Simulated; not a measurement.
Computed results, one entry a study.

```cif
data_srnipt
_symmetry_space_group_name_H-M 'P-6m2'
_symmetry_Int_Tables_number 187
_cell_length_a 4.1879
_cell_length_b 4.1879
_cell_length_c 4.3772
_cell_angle_alpha 90.000
_cell_angle_beta 90.000
_cell_angle_gamma 120.000
_cell_volume 66.48
loop_
_atom_site_label
_atom_site_type_symbol
_atom_site_symmetry_multiplicity
_atom_site_Wyckoff_symbol
_atom_site_fract_x
_atom_site_fract_y
_atom_site_fract_z
_atom_site_occupancy
Sr1 Sr 1 a 0.00000 0.00000 0.00000 1
Pt1 Pt 1 d 0.33333 0.66667 0.50000 1
Ni1 Ni 1 f 0.66667 0.33333 0.50000 1
_calc_subject 'SrNiPt in the AlB2 type: phonon-mediated transition temperature'
_calc_method 'DFT PBE, scalar-relativistic, plane waves, PAW; PAW set soft_1'
_calc_program 'unnamed code'
_calc_settings_of_one_run 'cutoff 420 eV, 9×9×6 k-mesh, Methfessel-Paxton occupations, smearing width 0.2 eV, 12×12×12 scattering mesh, 3×3×2 q-mesh, PAW set soft 1'
_calc_cost '9 runs, 15 min in all on 4 threads of Intel Xeon Platinum 8488C (Sapphire Rapids), shared host (the runs of this entry)'
_calc_notes 'The structure was built from a prototype and need not be the compound’s stable phase. This run has no spin polarisation, although Ni can carry a moment. The program’s warnings: eigensolver not converged and phonon interpolation lacks quadrupole term. The resistivity is not converged: the component that moves most changes by 31 % between the two finest meshes at 300 K. No spin–orbit coupling, which matters for Pt. The structure is a hand-built model. By the run’s own test λ is not converged in the fine mesh: it moves by 62 % between the two finest. The run’s transport test calls it not converged in the mesh; ρ(300 K) moves by 31 % in the component that moves most. The compound is a prototype filled by a generator; whether it can be made, and whether it orders so, was not tested. μ* is a typed number, phonons are harmonic, and spin fluctuations are left out; with λ this near or under μ*(1 + 0.62 λ), the formulas give Tc only to its order of magnitude, or none.'
_calc_meshes 'q 3×3×2, k 9×9×6, scattering 12×12×12'
_calc_coupling_constant_lambda '0.113'
_calc_log_mean_phonon_energy_omega_log '14.8 meV'
```

[Logs are printed without paths, hosts, clocks, repeated set-up lines and the standing remarks that a program may print on its own settings, such as how far it seeks lower states.]

[Hosts, paths, dates, database ids (printed as entryN), source tags and the programs' standing remarks are cut or masked in the printed files.]
